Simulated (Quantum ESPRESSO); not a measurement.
# AlIn (hypothetical): pressure against volume, fitted and tested on a withheld row

System: AlIn (hypothetical), 1 Al and 1 In in the cell, space group Fm-3m. From the study “AlIn (hypothetical, Fm-3m): a volume series of phonon spectra”.

Method: DFT PBE, scalar-relativistic, plane waves, SSSP efficiency pseudopotentials (Quantum ESPRESSO 7.5). Settings shared by all rows: cutoff 45 Ry, 12×12×12 k-mesh, Marzari-Vanderbilt occupations, smearing width 0.02 Ry, SCF threshold 1.00e-12 Ry. Imaginary modes appear at V/V0 = 0.97, 0.985, 1, 1.015, 1.03 and 1.05, so too few stable volumes remain for a free-energy fit. The printed pressures lie 0.23 GPa below −dE/dV of the same runs on average, in a series that spans 3.5 GPa: energy and stress disagree, as they do when the basis is incomplete, so the pressures are not converged. The supercell is small, so only a few wavevectors are exact. In a metal soft modes also hang on the k-mesh and the smearing, which were not converged here.

Each row is one run; the cell is scaled evenly and the fractional positions agree within 0.0002.

The table, with one value held back (times on 8 MPI ranks of Arm Neoverse V2, shared host):

| volume (Å³/atom) | pressure (GPa) | time |
| --- | --- | --- |
| 23.277 | 1.929 | 7.6 s |
| 23.637 | 1.147 | 7.5 s |
| 23.997 | 0.427 | 8 s |
| 24.357 | ? | 8.1 s |
| 24.717 | -0.836 | 9.1 s |
| 25.197 | -1.565 | 10 s |

Choose a law, fit it, and give the withheld pressure (volume = 24.357 Å³/atom).

**Law.** The bulk modulus is B = −dP/d ln V, and it changes with volume, so the pressure is fitted as a parabola in u = ln(V/24.357). In symbols, P = c0 + c1 u + c2 u², with pressure in GPa.

**Fit.** Least squares on 5 rows gives c0 = -0.23294, c1 = -42.8412 and c2 = 105.948.

| volume (Å³/atom) | u | computed | fit | computed − fit |
| --- | --- | --- | --- | --- |
| 23.277 | -0.045354 | 1.929 | 1.9280 | 0.0010 |
| 23.637 | -0.030006 | 1.147 | 1.1479 | -0.0009 |
| 23.997 | -0.01489 | 0.427 | 0.4285 | -0.0015 |
| 24.717 | 0.014672 | -0.836 | -0.8387 | 0.0027 |
| 25.197 | 0.033906 | -1.565 | -1.5637 | -0.0013 |

At V = 24.357, where u = 0, the slope gives B = −dP/d ln V = 42.8 GPa. The fit crosses zero pressure at u = -0.00537, V = 24.23 Å³/atom.

**Prediction.** At volume = 24.357 Å³/atom, u = 0, so the law predicts -0.2329 GPa. The computed value is -0.231 GPa, 0.0019 above the prediction. The row lies between fitted rows, so this is an interpolation. The miss is about equal to the rms residual of the fit, 0.0016.

[Hosts, paths, dates, database ids (printed as entryN), source tags and the programs' standing remarks are cut or masked in the printed files.]

[A step with changed settings may run another functional than the one named; its input shows which.]
